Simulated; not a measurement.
# Cl on Ni(111): change of the work function, part 2 of 3

Wanted: Δφ(θ) for Cl/Ni(111), starting from the fcc site.

Plane-wave DFT, PBE, built-in PAW.

So far, work function, upper face (eV): step 2 (the clean slab) 5.07; step 3 (37 atoms, coverage 0.111 ML, cell 3x3) 5.00.

## (4) The covered slab, k-mesh 6×6×1, coverage 0.25 ML

System of this step: Cl/Ni(111). The cell holds 17 atoms: 16 Ni and 1 Cl. Its edges and angles: a = 4.978 Å, b = 4.978 Å, c = 25.894 Å, α = 90.0°, β = 90.0°, γ = 60.0°. Vacuum lies along c.

Another coverage, to see how the dipoles act on each other as their distance changes.

input.yaml reads:

```yaml
crystal:
  lattice:
    - [4.9780317395, 0.0, 0.0]
    - [2.4890158698, 4.3111019473, 0.0]
    - [0.0, 0.0, 25.8942461607]
  atoms:
    - { symbol: Ni, position: [0.0, 0.0, 0.3475675617], spin: 0.7 }
    - { symbol: Ni, position: [0.1666666667, 0.1666666667, 0.4260511342], spin: 0.72 }
    - { symbol: Ni, position: [0.3333333333, 0.3333333333, 0.5042736981], spin: 0.72 }
    - { symbol: Ni, position: [0.0, 0.0, 0.5817109384], spin: 0.7 }
    - { symbol: Ni, position: [0.0, 0.5, 0.3475675617], spin: 0.7 }
    - { symbol: Ni, position: [0.1666666667, 0.6666666667, 0.4260511342], spin: 0.72 }
    - { symbol: Ni, position: [0.3333333333, 0.8333333333, 0.5042736981], spin: 0.72 }
    - { symbol: Ni, position: [0.0, 0.5, 0.5817109384], spin: 0.7 }
    - { symbol: Ni, position: [0.5, 0.0, 0.3475675617], spin: 0.7 }
    - { symbol: Ni, position: [0.6666666667, 0.1666666667, 0.4260511342], spin: 0.72 }
    - { symbol: Ni, position: [0.8333333333, 0.3333333333, 0.5042736981], spin: 0.72 }
    - { symbol: Ni, position: [0.5, 0.0, 0.5817109384], spin: 0.7 }
    - { symbol: Ni, position: [0.5, 0.5, 0.3475675617], spin: 0.7 }
    - { symbol: Ni, position: [0.6666666667, 0.6666666667, 0.4260511342], spin: 0.72 }
    - { symbol: Ni, position: [0.8333333333, 0.8333333333, 0.5042736981], spin: 0.72 }
    - { symbol: Ni, position: [0.5, 0.5, 0.5817109384], spin: 0.7 }
    - { symbol: Cl, position: [0.1666666667, 0.1666666667, 0.6524324383] }
magnetization:
  spin_polarized: true
kpoints:
  mp_grid: { grid: [6, 6, 1] }
hamiltonian:
  xc: pbe
scf:
  occupations: { method: fermi_dirac, width: 0.1 }
  convergence: { dr2_threshold: 1.0e-08 }
efield:
  axis: 3
  dipole_correction: true
  ramp_position: 0.97
  ramp_width: 0.06
relax:
  f_tol: 0.02
  max_steps: 60
  constraints: [{ sites: [0, 1, 4, 5, 8, 9, 12, 13] }]
output:
  dos: { projected: true, e_range: [-8, 4] }
  write_potential: true
  write_density: true
  volumetric_format: npy
  elf: true
```

Command:

```
dft run input.yaml --threads 4 --pin off --max-ram 16384MiB --backend cpu --events-out ev --progress --plain --runs-dir out
```

Elapsed: 4.2 min, on 4 threads of Arm Neoverse V1, shared host; peak memory 3 GiB.

Relaxation path:

```
step  energy less that of the first step (eV)  largest force component (eV/Å)
   1                                   0.0000                          0.3928
   2                                  -0.0252                          0.2855
   3                                  -0.0535                          0.0200
```

The run keeps the 6 symmetry operations that it works with, so distortions that break them were not tested.

The atoms that moved most (Å):

```
atom      dx      dy      dz  length
Ni16   0.000   0.000  -0.075   0.075
Ni15   0.000   0.000   0.056   0.056
 Ni4  -0.019  -0.011   0.036   0.042
Ni12   0.019  -0.011   0.036   0.042
 Ni8   0.000   0.022   0.036   0.042
Cl17   0.000   0.000  -0.036   0.036
 Ni3  -0.006  -0.003  -0.015   0.016
Ni11   0.006  -0.003  -0.015   0.016
```

Final coordinates:

```xyz
17
Lattice="4.9780 0.0000 0.0000 2.4890 4.3111 0.0000 0.0000 0.0000 25.8942" Properties=species:S:1:pos:R:3
Ni    0.0000    0.0000    9.0000
Ni    1.2445    0.7185   11.0323
Ni    2.4834    1.4338   13.0433
Ni   -0.0188   -0.0108   15.0986
Ni    1.2445    2.1556    9.0000
Ni    2.4890    2.8741   11.0323
Ni    3.7335    3.5990   13.0433
Ni    1.2445    2.1772   15.0986
Ni    2.4890    0.0000    9.0000
Ni    3.7335    0.7185   11.0323
Ni    4.9836    1.4338   13.0433
Ni    2.5078   -0.0108   15.0986
Ni    3.7335    2.1556    9.0000
Ni    4.9780    2.8741   11.0323
Ni    6.2225    3.5926   13.1138
Ni    3.7335    2.1556   14.9884
Cl    1.2445    0.7185   16.8581
```

Numbers from this step:

```yaml
energy_at_zero_smearing: -94511.8050 eV
total_moment: 10.57 μB
work_function_upper_face: 4.972 eV
work_function_lower_face: 5.075 eV
dipole_along_the_normal: 0.01218 e·Å
step_between_the_vacuum_levels: -0.1027 eV
```

The density of states has structure finer than the step of the table below, so its rows give means over 0.25 eV, whole bins alone (the curve runs from -8 to 1.98 eV). Peaks (eV: height): total -2.710: 54.0, -2.380: 54.0, -1.680: 68.5, -1.620: 70.8, -1.350: 54.8, -0.810: 61.6, -0.690: 78.6; up -2.230: 40.6, -2.080: 33.0, -1.680: 36.4, -1.620: 35.0, -1.290: 37.5, -1.080: 33.8, -0.660: 48.9; down -1.680: 32.1, -1.620: 35.8, -1.530: 39.0, -0.690: 37.9, -0.030: 36.7, 0.090: 38.4, 0.240: 39.0.

Density of states against energy, zero at the Fermi level; means over each step; values in states/eV a cell:

```
energy (eV)  total     up   down
      -7.75  0.909  0.458  0.451
      -7.50  0.978  0.487  0.491
      -7.25   2.01  0.972   1.04
      -7.00   2.70   1.38   1.32
      -6.75   2.19   1.12   1.07
      -6.50   2.38   1.22   1.16
      -6.25   1.96  0.952   1.00
      -6.00   5.51   3.33   2.18
      -5.75   4.37   2.07   2.30
      -5.50   3.83   1.97   1.86
      -5.25   10.5   6.21   4.32
      -5.00   8.47   4.42   4.05
      -4.75   9.06   4.64   4.43
      -4.50   10.3   6.84   3.44
      -4.25   12.8   7.21   5.62
      -4.00   21.5   13.9   7.60
      -3.75   20.8   14.7   6.11
      -3.50   23.4   11.2   12.2
      -3.25   29.0   16.4   12.6
      -3.00   26.1   13.8   12.2
      -2.75   31.2   18.2   13.0
      -2.50   33.9   20.9   13.0
      -2.25   44.1   32.4   11.7
      -2.00   39.3   20.9   18.4
      -1.75   43.8   19.6   24.2
      -1.50   49.5   21.3   28.2
      -1.25   42.0   25.1   16.8
      -1.00   46.9   26.3   20.6
      -0.75   57.8   36.0   21.8
      -0.50   36.5   14.9   21.6
      -0.25   24.4   2.68   21.7
       0.00   28.8   2.88   25.9
       0.25   27.4   2.67   24.7
       0.50   7.30   2.76   4.55
       0.75   6.65   2.96   3.69
       1.00   6.32   3.09   3.23
       1.25   5.04  0.808   4.23
       1.50   5.46   3.15   2.31
       1.75   5.38   3.07   2.31
```

Projected DOS per atom over height of the atomic layer and energy from the Fermi level. Layers: Ni4 Ni4 Ni4 Ni4 Cl from below.

Ten even steps from '0' (0.02 states/eV) to '9' (3.61 states/eV), each cell a mean:
```
00000
00000
10000
22220
54440
76671
97680
96680
85570
66660
45540
34430
24421
13311
11102
00119
00004
00003
00001
00000
00000
00000
```
Columns: height of the atomic layer (Å) from 9 to 16.9 (not evenly spaced); rows upwards: energy from the Fermi level (eV) from -7.96 to 1.95.

Projected DOS per atom, spin up over height of the atomic layer and energy from the Fermi level. Layers: Ni4 Ni4 Ni4 Ni4 Cl from below.

Ten even steps from '_' (0.01 states/eV) to '@' (2.07 states/eV), each cell a mean:
```
__________
__________
__________
__________
__________
++++++++..
@@####%%__
##++++**__
##====**__
%%######__
==++++==__
--------__
::==++--..
..----....
..::::__..
__......##
________==
________--
________..
__________
__________
__________
```
Columns: height of the atomic layer (Å) from 9 to 16.9 (not evenly spaced); rows upwards: energy from the Fermi level (eV) from -7.96 to 1.95.

Projected DOS per atom, spin down over height of the atomic layer and energy from the Fermi level. Layers: Ni4 Ni4 Ni4 Ni4 Cl from below.

Values in states/eV, 22 rows by 5 columns, each cell a mean:
```
0.13 0.13 0.11 0.12 0.05
0.16 0.15 0.17 0.17 0.09
0.23 0.17 0.16 0.19 0.09
0.69 0.76 0.78 0.82 0.18
1.76 1.54 1.46 1.42 0.17
1.58 1.16 1.13 1.52 0.10
1.27 1.06 1.01 1.21 0.13
1.85 1.29 1.32 1.53 0.14
1.35 1.21 1.23 1.45 0.07
0.71 0.88 0.86 0.70 0.07
0.70 0.78 0.74 0.73 0.10
0.44 0.87 0.98 0.58 0.22
0.35 0.54 0.57 0.33 0.27
0.24 0.50 0.49 0.22 0.31
0.16 0.24 0.22 0.13 0.55
0.11 0.13 0.15 0.24 2.00
0.06 0.09 0.07 0.10 0.70
0.07 0.09 0.13 0.12 0.66
0.04 0.06 0.04 0.07 0.29
0.04 0.08 0.07 0.07 0.14
0.03 0.06 0.06 0.04 0.05
0.01 0.04 0.05 0.01 0.01
```
Columns: height of the atomic layer (Å) from 9 to 16.9 (not evenly spaced); rows upwards: energy from the Fermi level (eV) from -7.96 to 1.95.

Site moment by atom:

```
atom  site moment (μB)
 Ni1             0.698
 Ni2             0.712
 Ni3             0.723
 Ni4             0.673
 Ni5             0.698
 Ni6             0.715
 Ni7             0.723
 Ni8             0.673
 Ni9             0.698
Ni10             0.715
Ni11             0.723
Ni12             0.673
Ni13             0.704
Ni14             0.715
Ni15             0.603
Ni16             0.736
Cl17             0.054
```

Spin density in the ca plane at fractional y = 0.167, with atoms of Ni and Cl within 0.2 Å of it.

Values in units of 1e-1 e/Å³, 7 rows by 16 columns, each cell a mean:
```
 0.2  0.3 -0.1  0.0  0.0  0.5  0.0  0.3  0.0  0.0  0.0  0.0  0.0  0.0  0.0  0.0
 0.0  0.0  1.1  3.5  0.0  0.0 -0.1  0.0  0.0  0.0  0.0  0.0  0.0  0.0  0.0  0.0
-0.1 -0.1  2.5  8.1 -0.1 -0.1 -0.1 -0.1  0.0  0.0  0.0  0.0  0.0  0.0  0.0  0.0
 0.1  0.2  0.0  0.2  0.0  0.3  0.0  0.2  0.0  0.0  0.0  0.0  0.0  0.0  0.0  0.0
 0.1  0.2  0.1  0.3  0.0  0.3  0.0  0.2  0.0  0.1  0.0  0.0  0.0  0.0  0.0  0.0
-0.1 -0.1  2.7  8.9 -0.1 -0.1 -0.1 -0.1  0.1  0.1  0.0  0.0  0.0  0.0  0.0  0.0
 0.0  0.0  0.7  2.4  0.0  0.0 -0.1  0.0  0.1  0.1  0.0  0.0  0.0  0.0  0.0  0.0
```
Columns run along c (16.0 Å, from fractional 0.31 to 0.93 of the cell), rows up along a (5.0 Å). Atoms in or near the plane, at fractional coordinates: Ni at (0.43, 0.17), Ni at (0.43, 0.67), Cl at (0.65, 0.17).

ELF in the ca plane at fractional y = 0.167, with atoms of Ni and Cl within 0.2 Å of it. It is the smooth field of the valence electrons, not physical close to the nuclei.

Values, 7 rows by 16 columns, each cell a mean:
```
0.18 0.20 0.23 0.22 0.21 0.20 0.21 0.20 0.32 0.53 0.19 0.01 0.00 0.00 0.00 0.00
0.24 0.23 0.24 0.30 0.23 0.21 0.23 0.22 0.14 0.05 0.02 0.00 0.00 0.00 0.00 0.00
0.28 0.28 0.28 0.41 0.25 0.24 0.25 0.27 0.15 0.02 0.00 0.00 0.00 0.00 0.00 0.00
0.19 0.20 0.22 0.22 0.21 0.19 0.21 0.20 0.19 0.29 0.09 0.01 0.00 0.00 0.00 0.00
0.19 0.19 0.22 0.22 0.21 0.19 0.20 0.18 0.62 0.81 0.38 0.03 0.00 0.00 0.00 0.00
0.29 0.29 0.28 0.43 0.26 0.25 0.23 0.26 0.65 0.75 0.54 0.05 0.00 0.00 0.00 0.00
0.23 0.22 0.23 0.28 0.23 0.20 0.21 0.20 0.71 0.84 0.47 0.04 0.00 0.00 0.00 0.00
```
Columns run along c (16.0 Å, from fractional 0.31 to 0.93 of the cell), rows up along a (5.0 Å). Atoms in or near the plane, at fractional coordinates: Ni at (0.43, 0.17), Ni at (0.43, 0.67), Cl at (0.65, 0.17).

Valence density in the ca plane at fractional y = 0.167, with atoms of Ni and Cl within 0.2 Å of it. It is the smooth field of the valence electrons, not physical close to the nuclei.

Ten steps, logarithmic in the rise over the least value, from '0' (0 e/Å³) to '9' (42 e/Å³), each cell a mean:
```
01332111111112321113311111000000000000000000
01221111111112321112210000000000000000000000
01111113542111111011110000000000000000000000
00111126984111110001100000000000000000000000
00111127984111100001100000000000000000000000
01111114652111110011110000000000000000000000
01221111211112221112210000000000000000000000
01332111111113321113311111000000000000000000
01221112321112211112211222100000000000000000
00111125763111110001112333210000000000000000
00111127994111100000112312310000000000000000
00111125873111110001112333310000000000000000
01121112331111211111111222100000000000000000
```
Columns run along c (16.0 Å, from fractional 0.31 to 0.93 of the cell), rows up along a (5.0 Å). Atoms in or near the plane, at fractional coordinates: Ni at (0.43, 0.17), Ni at (0.43, 0.67), Cl at (0.65, 0.17).

The relaxation took 3 steps and lowered the energy by 0.054 eV; the largest force on the free atoms ends at 0.020 eV/Å.

By hand: a sheet of dipoles makes a step −p/(ε₀A) in the electron's potential. With e/ε₀ = 180.95 V·Å, p = 0.01218 e·Å and A = 21.46 Å², that is −180.95 × (0.01218) / 21.46 = -0.103 eV, and the two vacuum levels of the run differ by -0.103 eV.

The covered face has 4.97 eV, -0.10 eV against the clean one; the bare back face has moved by -0.01 eV, a measure of how thin the slab is.

## (5) Adsorbate added, k-mesh 6×6×1, coverage 0.5 ML

System of this step: Cl/Ni(111). The cell holds 18 atoms: 16 Ni and 2 Cl. Its edges and angles: a = 4.978 Å, b = 4.978 Å, c = 25.894 Å, α = 90.0°, β = 90.0°, γ = 60.0°. Vacuum lies along c.

Edit input.yaml of step 4 so:

```diff
@@ -23,2 +23,3 @@
     - { symbol: Cl, position: [0.1666666667, 0.1666666667, 0.6524324383] }
+    - { symbol: Cl, position: [0.6666666667, 0.1666666667, 0.6524324383] }
 magnetization:
```

Wall time 13 min (4 threads); peak memory 3.9 GiB.

Step by step:

```
step  energy less that of the first step (eV)  largest force component (eV/Å)
   1                                   0.0000                          0.4954
   2                                  -0.0349                          0.3532
   3                                  -0.0824                          0.1018
   4                                  -0.0856                          0.0604
   5                                  -0.0871                          0.0107
```

The run keeps the 4 symmetry operations that it works with, so distortions that break them were not tested.

The atoms that moved most (Å):

```
atom     dx      dy      dz  length
Cl18  0.000   0.207   0.082   0.223
Cl17  0.000   0.207   0.082   0.223
 Ni4  0.000  -0.024   0.040   0.046
Ni12  0.000  -0.024   0.040   0.046
 Ni7  0.000  -0.002   0.030   0.030
Ni15  0.000  -0.002   0.030   0.030
 Ni3  0.000  -0.004  -0.022   0.023
Ni11  0.000  -0.004  -0.022   0.023
```

Final coordinates:

```xyz
18
Lattice="4.9780 0.0000 0.0000 2.4890 4.3111 0.0000 0.0000 0.0000 25.8942" Properties=species:S:1:pos:R:3
Ni    0.0000    0.0000    9.0000
Ni    1.2445    0.7185   11.0323
Ni    2.4890    1.4329   13.0355
Ni    0.0000   -0.0237   15.1029
Ni    1.2445    2.1556    9.0000
Ni    2.4890    2.8741   11.0323
Ni    3.7335    3.5910   13.0873
Ni    1.2445    2.1661   15.0456
Ni    2.4890    0.0000    9.0000
Ni    3.7335    0.7185   11.0323
Ni    4.9780    1.4329   13.0355
Ni    2.4890   -0.0237   15.1029
Ni    3.7335    2.1556    9.0000
Ni    4.9780    2.8741   11.0323
Ni    6.2225    3.5910   13.0873
Ni    3.7335    2.1661   15.0456
Cl    1.2445    0.9255   16.9765
Cl    3.7335    0.9255   16.9765
```

(Part 2 of 3 ends here.)

[Logs are printed without paths, hosts, clocks, repeated set-up lines and the standing remarks that a program may print on its own settings, such as how far it seeks lower states.]

[Hosts, paths, dates, database ids (printed as entryN), source tags and the programs' standing remarks are cut or masked in the printed files.]

[Maps of the electrostatic potential energy from the program leave out the sawtooth potential of an applied field or a dipole correction, so their vacuum need not be flat; planar profiles and work functions include it.]

[The density of states shown here was stored with 400 of the rows of the run's finer table, so its peaks can read low, often by over a quarter, or be missed, and its means over a window can be off by a tenth or more.]
